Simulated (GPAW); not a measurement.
# Near-edge structure at the N K edge of wurtzite (GaN)₁₋ₓ(AlN)ₓ at x = 0

What does the N K edge look like in wurtzite (GaN)₁₋ₓ(AlN)ₓ at x = 0?

Program: GPAW 26.7.0. Level of theory: X-ray absorption from dipole matrix elements to empty bands, plane-wave PAW revPBE. Results are calculated unless marked as measured.

Most raw output is cut from this account.

### Step 1. The starting structure

The structure is hexagonal, space group P6_3mc (No. 186). The conventional cell has a = 3.189 Å, b = 3.189 Å, c = 5.185 Å, α = 90.00°, β = 90.00°, γ = 120.00°. Nearest to Ga lie 4 N at 1.95 Å. Nearest to N lie 4 Ga at 1.95 Å. 16-atom wurtzite cell, 0 of 8 Ga sites taken by Al at random, lattice constants typed for the ends and interpolated (Vegard). Farther neighbours and most contacts between anions are not listed.

Structure file:

```xyz
16
Lattice="6.3780 0.0000 0.0000 0.0000 5.5235 0.0000 0.0000 0.0000 5.1850" Properties=species:S:1:pos:R:3 pbc="T T T"
Ga    0.0000    0.0000    0.0000
N     0.0000    1.8412    0.6425
Ga    0.0000    1.8412    2.5925
N     0.0000    0.0000    3.2350
Ga    1.5945    2.7618    0.0000
N     1.5945    4.6029    0.6425
Ga    1.5945    4.6029    2.5925
N     1.5945    2.7618    3.2350
Ga    3.1890    0.0000    0.0000
N     3.1890    1.8412    0.6425
Ga    3.1890    1.8412    2.5925
N     3.1890    0.0000    3.2350
Ga    4.7835    2.7618    0.0000
N     4.7835    4.6029    0.6425
Ga    4.7835    4.6029    2.5925
N     4.7835    2.7618    3.2350
```

### Step 2. Relaxation

Bond lengths around the absorber set the edge shape, so the atoms are relaxed before any spectrum.

relax.py

```python
import numpy as np
from ase import Atoms
from ase.parallel import parprint, paropen
from gpaw import GPAW, PW, FermiDirac, Mixer, MixerDif, setup_paths
from ase.optimize import BFGS

atoms = Atoms('GaNGaNGaNGaNGaNGaNGaNGaN',
    cell=[[6.378, 0, 0],
     [0, 5.52351, 0],
     [0, 0, 5.185]],
    scaled_positions=[[0, 0, 0],
     [0, 0.333333, 0.123907],
     [0, 0.333333, 0.5],
     [0, 0, 0.623907],
     [0.25, 0.5, 0],
     [0.25, 0.833333, 0.123907],
     [0.25, 0.833333, 0.5],
     [0.25, 0.5, 0.623907],
     [0.5, 0, 0],
     [0.5, 0.333333, 0.123907],
     [0.5, 0.333333, 0.5],
     [0.5, 0, 0.623907],
     [0.75, 0.5, 0],
     [0.75, 0.833333, 0.123907],
     [0.75, 0.833333, 0.5],
     [0.75, 0.5, 0.623907]],
    pbc=True)
atoms.calc = GPAW(legacy_gpaw=True, mode=PW(500, force_complex_dtype=True), xc='revPBE', setups={},
    kpts={'size': (3, 3, 3), 'gamma': True}, occupations=FermiDirac(0.08),
    charge=0, mixer=Mixer(0.1, 5, 50), maxiter=150,
    convergence={'density': 0.0001, 'eigenstates': 1e-6}, txt='relax.txt')
steps = []
opt = BFGS(atoms, logfile='-')
opt.attach(lambda: steps.append([atoms.get_potential_energy(), float(np.linalg.norm(atoms.get_forces(), axis=1).max())]))
done = opt.run(fmax=0.05, steps=30)
out = dict(done=bool(done), steps=steps, frac=atoms.get_scaled_positions().tolist())
import json
with paropen('out.json', 'w') as f:
    json.dump(out, f)
```

On the command line:

```bash
$ OMP_NUM_THREADS=1 mpirun -n 4 gpaw python relax.py
```

Run time: 28 s. Hardware: 4 MPI ranks of Arm Neoverse V2, shared host; peak memory 0.24 GiB; 1.9 min of CPU time.

In 2 steps the energy fell by 2 meV (energies extrapolated to zero smearing) and the largest force to 0.009 eV/Å. No atom moved by more than 0.005 Å.

### Step 3. The field without a hole

The ground state comes first: it tells whether the system has a gap, which decides how the excited electron is treated.

scf.py

```python
import numpy as np
from ase import Atoms
from ase.parallel import parprint, paropen
from gpaw import GPAW, PW, FermiDirac, Mixer, MixerDif, setup_paths
from gpaw.test import gen
setup_paths.insert(0, '.')
gen('N', name='nch1s', xcname='revPBE', corehole=(1, 0, 0), write_xml=True)
from gpaw.mpi import world
world.barrier()

atoms = Atoms('GaNGaNGaNGaNGaNGaNGaNGaN',
    cell=[[6.378, 0, 0],
     [0, 5.52351, 0],
     [0, 0, 5.185]],
    scaled_positions=[[0, 0.9999953, 0.0004583],
     [0, 0.3332959, 0.1232648],
     [0, 0.3333378, 0.5004393],
     [0, 0.0000372, 0.6236636],
     [0.2500026, 0.5000023, 0.0004527],
     [0.2500383, 0.8332972, 0.1232623],
     [0.2500027, 0.8333307, 0.5004339],
     [0.2500387, 0.5000358, 0.6236602],
     [0.5, 0.0000096, 0.0004475],
     [0.5, 0.3332986, 0.123263],
     [0.5, 0.3333233, 0.5004288],
     [0.5, 0.0000345, 0.6236607],
     [0.7499974, 0.5000023, 0.0004527],
     [0.7499617, 0.8332972, 0.1232623],
     [0.7499973, 0.8333307, 0.5004339],
     [0.7499613, 0.5000358, 0.6236602]],
    pbc=True)
atoms.calc = calc = GPAW(legacy_gpaw=True, mode=PW(500, force_complex_dtype=True), xc='revPBE', setups={1: 'nch1s'},
    kpts={'size': (4, 5, 5), 'gamma': True}, occupations=FermiDirac(0.05),
    charge=0, mixer=Mixer(0.1, 5, 50), maxiter=150,
    convergence={'density': 0.0001, 'eigenstates': 1e-6}, txt='scf.txt')
energy = atoms.get_potential_energy() + calc.get_reference_energy()
ef = calc.get_fermi_level()
out = dict(energy=energy, fermi=ef, forces=atoms.get_forces().tolist())
parprint(f'all-electron energy {energy:.4f} eV, Fermi level {ef:.4f} eV')
ev = np.array([[calc.get_eigenvalues(k, s) for k in range(len(calc.get_ibz_k_points()))] for s in range(calc.get_number_of_spins())])
out['homo'], out['lumo'], out['counts'] = ev[ev < ef].max(), ev[ev > ef].min(), sorted(set((ev < ef).sum((0, 2)).tolist()))
out['filled'] = (ev[:, 0] < ef).sum(1).tolist()
import json
with paropen('out.json', 'w') as f:
    json.dump(out, f)
```

On the command line:

```bash
$ OMP_NUM_THREADS=1 mpirun -n 4 gpaw python scf.py
```

Run time: 51 s. Hardware: 4 MPI ranks; peak memory 0.3 GiB; 3.4 min of CPU time.

The mesh shows a gap of 1.92 eV. The excited electron is kept all the same, so that all members of the series, with or without a gap, are treated alike.

### Step 4. Reference energy of the cell

The photon energy needs a difference of total energies, so the cell and mesh of the coming hole run are first run without a hole.

scf.py, as its differences from that of step 3:

```diff
@@ -32,3 +32,3 @@
 atoms.calc = calc = GPAW(legacy_gpaw=True, mode=PW(500, force_complex_dtype=True), xc='revPBE', setups={1: 'nch1s'},
-    kpts={'size': (4, 5, 5), 'gamma': True}, occupations=FermiDirac(0.05),
+    kpts={'size': (3, 3, 3), 'gamma': True}, occupations=FermiDirac(0.02),
     charge=0, mixer=Mixer(0.1, 5, 50), maxiter=150,
```

It took 15 s on 4 MPI ranks; peak memory 0.23 GiB.

Reference energy: -435063.343 eV with the cores included.

### Step 5. Spectrum with XCH, N atom 2

The holes are 5.2 Å apart. In GPAW the data set carries the hole's charge, so charge=0 means a charged cell and charge=-1 a neutral one. The excited electron is kept in the cell, where it fills the lowest empty states and screens the hole. After the field has converged, empty bands are computed with the density fixed and the dipole matrix elements are summed.

The absorber has 4 Ga at 1.95 Å (tetrahedral).

xas.py

```python
import numpy as np
from ase import Atoms
from ase.parallel import parprint, paropen
from gpaw import GPAW, PW, FermiDirac, Mixer, MixerDif, setup_paths
from gpaw.test import gen
setup_paths.insert(0, '.')
gen('N', name='fch1s', xcname='revPBE', corehole=(1, 0, 1), write_xml=True)
from gpaw.mpi import world
world.barrier()

atoms = Atoms('GaNGaNGaNGaNGaNGaNGaNGaN',
    cell=[[6.378, 0, 0],
     [0, 5.52351, 0],
     [0, 0, 5.185]],
    scaled_positions=[[0, 0.9999953, 0.0004583],
     [0, 0.3332959, 0.1232648],
     [0, 0.3333378, 0.5004393],
     [0, 0.0000372, 0.6236636],
     [0.2500026, 0.5000023, 0.0004527],
     [0.2500383, 0.8332972, 0.1232623],
     [0.2500027, 0.8333307, 0.5004339],
     [0.2500387, 0.5000358, 0.6236602],
     [0.5, 0.0000096, 0.0004475],
     [0.5, 0.3332986, 0.123263],
     [0.5, 0.3333233, 0.5004288],
     [0.5, 0.0000345, 0.6236607],
     [0.7499974, 0.5000023, 0.0004527],
     [0.7499617, 0.8332972, 0.1232623],
     [0.7499973, 0.8333307, 0.5004339],
     [0.7499613, 0.5000358, 0.6236602]],
    pbc=True)
atoms.calc = calc = GPAW(legacy_gpaw=True, mode=PW(500, force_complex_dtype=True), xc='revPBE', setups={1: 'fch1s'},
    kpts={'size': (3, 3, 3), 'gamma': True}, occupations=FermiDirac(0.04),
    charge=-1, mixer=Mixer(0.1, 5, 50), maxiter=150,
    convergence={'density': 0.0001, 'eigenstates': 1e-6}, txt='scf.txt')
energy = atoms.get_potential_energy() + calc.get_reference_energy()
ef = calc.get_fermi_level()
out = dict(energy=energy, fermi=ef, forces=atoms.get_forces().tolist())
parprint(f'all-electron energy {energy:.4f} eV, Fermi level {ef:.4f} eV')
ev = np.array([[calc.get_eigenvalues(k, s) for k in range(len(calc.get_ibz_k_points()))] for s in range(calc.get_number_of_spins())])
out['homo'], out['lumo'], out['counts'] = ev[ev < ef].max(), ev[ev > ef].min(), sorted(set((ev < ef).sum((0, 2)).tolist()))
out['filled'] = (ev[:, 0] < ef).sum(1).tolist()

from ase.units import Ha
from gpaw.xas import dipole_matrix_elements
nb = int(calc.get_number_of_electrons() / 2) + 95
top, nb = nb, nb + 8 + nb // 12
nscf = calc.fixed_density(kpts={'size': (4, 4, 5), 'gamma': True}, nbands=nb,
    convergence={'bands': top, 'eigenstates': 5e-3}, maxiter=60, txt='nscf.txt')
cell = atoms.cell.array
ops = [cell.T @ U.T @ np.linalg.inv(cell.T) for U in nscf.wfs.kd.symmetry.op_scc]
filled = [32]  # bands filled in the ground state, by spin
E = np.arange(-6, 30, 0.1)
fwhm = np.interp(E, [4, 25], [0.9, 3.5])
Y, X, zero, highest = 0, 0, 1e9, 1e9
for spin in range(nscf.get_number_of_spins()):
    wfs = nscf.wfs
    mine = wfs.bd.get_slice()  # this rank's bands
    A = dipole_matrix_elements(wfs.setups[1])
    eps = np.zeros((wfs.kd.nibzkpts, nb))
    d = np.zeros((3, A.shape[1], wfs.kd.nibzkpts, nb), complex)
    for kpt in wfs.kpt_u:
        if kpt.s == spin and 1 in kpt.P_ani:
            eps[kpt.k, mine] = kpt.eps_n * Ha
            d[:, :, kpt.k, mine] = (kpt.weight * wfs.nspins / 2) ** 0.5 * np.inner(A, kpt.P_ani[1])
    world.sum(eps)
    world.sum(d)
    T = np.einsum('amkn,bmkn->abkn', d, d.conj()).real
    T = sum(np.einsum('ai,ijkn,bj->abkn', R, T, R) for R in ops) / len(ops)
    empty = np.ones_like(eps, bool) & (np.arange(nb) >= filled[spin])
    zero, highest = min(zero, eps[empty].min()), min(highest, eps[:, top - 1].min())
    lines = [(eps, T, empty)] if spin == 0 else lines + [(eps, T, empty)]
for eps, T, empty in lines:
    f = np.einsum('aakn->akn', T).reshape(3, -1)
    x = eps.ravel() - zero
    w = np.interp(x, E, fwhm) / 2.35482
    g = np.exp(-0.5 * ((E[:, None] - x) / w) ** 2) / (w * (2 * np.pi) ** 0.5)
    Y = Y + (f * empty.ravel()) @ g.T
    X = X + (f * ~empty.ravel()) @ g.T
out.update(E=E.round(2).tolist(), xas=Y.tolist(), xes=X.tolist(), zero=zero, valid=highest - zero, nk=len(eps), nb=nb)
for i in range(0, len(E), 10):
    parprint(f'{E[i]:7.2f}', *(f'{v:10.3e}' for v in Y[:, i]))
import json
with paropen('out.json', 'w') as f:
    json.dump(out, f)
```

On the command line:

```bash
$ OMP_NUM_THREADS=1 mpirun -n 4 gpaw python xas.py
```

Wall time 93 s (4 MPI ranks); peak memory 0.41 GiB.

The N K spectrum, N atom 2, excited-electron core hole (neutral cell) (energy from the bottom of the conduction band, which holds the excited electron; intensity scaled to a mean of 1 over the first 20 eV; polarised curves are means over the symmetry-equivalent atoms):

| E (eV) | isotropic | ε ⊥ c | ε ∥ c |
| --- | --- | --- | --- |
| -2.00 | 0.00 | 0.00 | 0.00 |
| -1.25 | 0.00 | 0.00 | 0.00 |
| -0.50 | 0.00 | 0.00 | 0.00 |
| 0.25 | 0.01 | 0.01 | 0.01 |
| 1.00 | 0.08 | 0.09 | 0.06 |
| 1.75 | 0.22 | 0.24 | 0.18 |
| 2.50 | 0.84 | 0.86 | 0.81 |
| 3.25 | 1.97 | 1.80 | 2.33 |
| 4.00 | 2.33 | 2.18 | 2.63 |
| 4.75 | 2.57 | 2.69 | 2.33 |
| 5.50 | 3.18 | 3.53 | 2.48 |
| 6.25 | 2.37 | 2.49 | 2.13 |
| 7.00 | 1.50 | 1.36 | 1.78 |
| 7.75 | 1.36 | 1.07 | 1.95 |
| 8.50 | 1.12 | 0.95 | 1.46 |
| 9.25 | 0.77 | 0.79 | 0.73 |
| 10.00 | 0.78 | 0.93 | 0.48 |
| 10.75 | 0.84 | 1.06 | 0.42 |
| 11.50 | 0.83 | 1.00 | 0.48 |
| 12.25 | 0.69 | 0.74 | 0.58 |
| 13.00 | 0.52 | 0.47 | 0.63 |
| 13.75 | 0.40 | 0.30 | 0.58 |
| 14.50 | 0.34 | 0.26 | 0.50 |
| 15.25 | 0.37 | 0.31 | 0.47 |
| 16.00 | 0.44 | 0.40 | 0.51 |
| 16.75 | 0.50 | 0.46 | 0.58 |
| 17.50 | 0.55 | 0.49 | 0.65 |
| 18.25 | 0.63 | 0.58 | 0.73 |
| 19.00 | 0.73 | 0.71 | 0.78 |
| 19.75 | 0.82 | 0.84 | 0.78 |
| 20.50 | 0.90 | 0.95 | 0.79 |
| 21.25 | 0.99 | 1.05 | 0.85 |
| 22.00 | 1.04 | 1.09 | 0.94 |
| 22.75 | 1.01 | 1.02 | 0.97 |
| 23.50 | 0.90 | 0.88 | 0.94 |
| 24.25 | 0.78 | 0.74 | 0.87 |
| 25.00 | 0.71 | 0.66 | 0.81 |

Main maxima below 24 eV (height): 5.4 eV (3.19), 11.0 eV (0.85) and 22.1 eV (1.04). A K edge sees empty p states on the absorber.

The total-energy difference is 406.92 eV. One term is added: -7.82 eV, since the hole is spin-paired here and a spin-polarised one costs that much less in the free atom (computed apart). The photon energy is then 399.10 eV. The functional leaves an error of a few eV in such absolute values.

### Step 6. Reference energy of the cell

The absorbing element, whose data set is made anew, changes for the next run, so it gets a reference energy of its own.

scf.py, as its differences from that of step 4:

```diff
@@ -6,3 +6,3 @@
 setup_paths.insert(0, '.')
-gen('N', name='nch1s', xcname='revPBE', corehole=(1, 0, 0), write_xml=True)
+gen('Ga', name='nch1s', xcname='revPBE', corehole=(1, 0, 0), write_xml=True)
 from gpaw.mpi import world
@@ -31,3 +31,3 @@
     pbc=True)
-atoms.calc = calc = GPAW(legacy_gpaw=True, mode=PW(500, force_complex_dtype=True), xc='revPBE', setups={1: 'nch1s'},
+atoms.calc = calc = GPAW(legacy_gpaw=True, mode=PW(500, force_complex_dtype=True), xc='revPBE', setups={0: 'nch1s'},
     kpts={'size': (3, 3, 3), 'gamma': True}, occupations=FermiDirac(0.02),
```

On the command line:

```bash
$ OMP_NUM_THREADS=1 mpirun -n 4 gpaw python scf.py
```

The job ended after 16 s (4 MPI ranks; peak memory 0.23 GiB).

Reference energy: -435063.343 eV with the cores included.

### Step 7. Spectrum with XCH, Ga atom 1

The holes are 5.2 Å apart. The excited electron is kept in the cell, where it fills the lowest empty states and screens the hole. After the field has converged, empty bands are computed with the density fixed and the dipole matrix elements are summed.

The absorber has 4 N at 1.95 Å (tetrahedral).

xas.py, as its differences from that of step 5:

```diff
@@ -6,3 +6,3 @@
 setup_paths.insert(0, '.')
-gen('N', name='fch1s', xcname='revPBE', corehole=(1, 0, 1), write_xml=True)
+gen('Ga', name='fch1s', xcname='revPBE', corehole=(1, 0, 1), write_xml=True)
 from gpaw.mpi import world
@@ -31,3 +31,3 @@
     pbc=True)
-atoms.calc = calc = GPAW(legacy_gpaw=True, mode=PW(500, force_complex_dtype=True), xc='revPBE', setups={1: 'fch1s'},
+atoms.calc = calc = GPAW(legacy_gpaw=True, mode=PW(500, force_complex_dtype=True), xc='revPBE', setups={0: 'fch1s'},
     kpts={'size': (3, 3, 3), 'gamma': True}, occupations=FermiDirac(0.04),
@@ -53,3 +53,3 @@
 E = np.arange(-6, 30, 0.1)
-fwhm = np.interp(E, [4, 25], [0.9, 3.5])
+fwhm = np.interp(E, [4, 25], [1.82, 3.5])
 Y, X, zero, highest = 0, 0, 1e9, 1e9
@@ -58,3 +58,3 @@
     mine = wfs.bd.get_slice()  # this rank's bands
-    A = dipole_matrix_elements(wfs.setups[1])
+    A = dipole_matrix_elements(wfs.setups[0])
     eps = np.zeros((wfs.kd.nibzkpts, nb))
@@ -62,5 +62,5 @@
     for kpt in wfs.kpt_u:
-        if kpt.s == spin and 1 in kpt.P_ani:
+        if kpt.s == spin and 0 in kpt.P_ani:
             eps[kpt.k, mine] = kpt.eps_n * Ha
-            d[:, :, kpt.k, mine] = (kpt.weight * wfs.nspins / 2) ** 0.5 * np.inner(A, kpt.P_ani[1])
+            d[:, :, kpt.k, mine] = (kpt.weight * wfs.nspins / 2) ** 0.5 * np.inner(A, kpt.P_ani[0])
     world.sum(eps)
```

On the command line:

```bash
$ OMP_NUM_THREADS=1 mpirun -n 4 gpaw python xas.py
```

Run time: 99 s. Hardware: 4 MPI ranks; peak memory 0.42 GiB.

The Ga K spectrum, Ga atom 1, excited-electron core hole (neutral cell) (energy from the bottom of the conduction band, which holds the excited electron; intensity scaled to a mean of 1 over the first 20 eV; polarised curves are means over the symmetry-equivalent atoms):

| E (eV) | isotropic | ε ⊥ c | ε ∥ c |
| --- | --- | --- | --- |
| -2.00 | 0.00 | 0.00 | 0.00 |
| -1.25 | 0.00 | 0.00 | 0.00 |
| -0.50 | 0.00 | 0.00 | 0.00 |
| 0.25 | 0.01 | 0.01 | 0.01 |
| 1.00 | 0.06 | 0.06 | 0.06 |
| 1.75 | 0.28 | 0.28 | 0.27 |
| 2.50 | 0.72 | 0.74 | 0.68 |
| 3.25 | 1.11 | 1.13 | 1.07 |
| 4.00 | 1.14 | 1.12 | 1.18 |
| 4.75 | 1.05 | 0.94 | 1.27 |
| 5.50 | 1.17 | 0.96 | 1.59 |
| 6.25 | 1.42 | 1.20 | 1.86 |
| 7.00 | 1.75 | 1.67 | 1.90 |
| 7.75 | 2.04 | 2.24 | 1.65 |
| 8.50 | 1.94 | 2.32 | 1.17 |
| 9.25 | 1.53 | 1.86 | 0.86 |
| 10.00 | 1.21 | 1.36 | 0.92 |
| 10.75 | 1.10 | 1.09 | 1.14 |
| 11.50 | 1.03 | 0.93 | 1.22 |
| 12.25 | 0.88 | 0.77 | 1.10 |
| 13.00 | 0.72 | 0.62 | 0.91 |
| 13.75 | 0.61 | 0.53 | 0.78 |
| 14.50 | 0.59 | 0.51 | 0.75 |
| 15.25 | 0.65 | 0.57 | 0.81 |
| 16.00 | 0.75 | 0.66 | 0.92 |
| 16.75 | 0.86 | 0.76 | 1.04 |
| 17.50 | 0.96 | 0.88 | 1.12 |
| 18.25 | 1.04 | 1.00 | 1.12 |
| 19.00 | 1.07 | 1.10 | 1.01 |
| 19.75 | 1.03 | 1.12 | 0.85 |
| 20.50 | 0.96 | 1.07 | 0.74 |
| 21.25 | 0.90 | 1.01 | 0.69 |
| 22.00 | 0.85 | 0.93 | 0.68 |
| 22.75 | 0.80 | 0.86 | 0.68 |
| 23.50 | 0.77 | 0.80 | 0.71 |
| 24.25 | 0.77 | 0.75 | 0.79 |
| 25.00 | 0.79 | 0.74 | 0.91 |

Main maxima below 24 eV (height): 3.6 eV (1.17), 8.0 eV (2.07) and 18.8 eV (1.07). 

The energy difference (zero at 10403 eV) isn't read as a photon energy: for so heavy an absorber the terms left out (the hole's spin, the functional's error) amount to tens of eV or more.

### Step 8. Results

```
absorber and edge                               : N K, atom 2 of the ground-state input (counted from 1)
surroundings                                    : 4 Ga at 1.95 Å (tetrahedral)
highest intensity below 16 eV                   : 5.4 eV above the zero, height 3.19
photon energy of the zero, with the added terms : 399.1 eV (raw 406.9 eV; uncertain by a few eV)
```

What this shows: The N K edge of atom 2, with 4 Ga at 1.95 Å (tetrahedral), has its highest intensity of the first 16 eV at 5.4 eV above the zero, near 405 eV in photon energy (uncertain by a few eV), 3.2 times the mean level of the first 20 eV (Gaussian full width 0.9 eV up to 4 eV, rising linearly to 3.5 eV at 25 eV). At the N K edge of atom 2 polarisation matters most near 5.5 eV, where the curves differ by 1.0 on this scale. The holes are only 5.2 Å apart, so the shape is probably not converged with cell size; no larger cell was run here. The mesh is coarse (0.28 Å⁻¹ between points), so small maxima may be mesh ripples. Lifetime broadening is put in by hand, and intensities beyond about 20 eV depend on it and on the partial waves.

[Logs are printed without paths, hosts, clocks, repeated set-up lines and the standing remarks that a program may print on its own settings, such as how far it seeks lower states.]

[Hosts, paths, dates, database ids (printed as entryN), source tags and the programs' standing remarks are cut or masked in the printed files.]

[Lists of maxima count a maximum above −3 eV only where it reaches 4 % of the highest in the window and stands out from its surroundings by 2 % of it (1.5 % where it reaches 55 %); shoulders and weaker maxima are passed over, and of the rest the first, up to two pre-edge ones and the few strongest are named.]
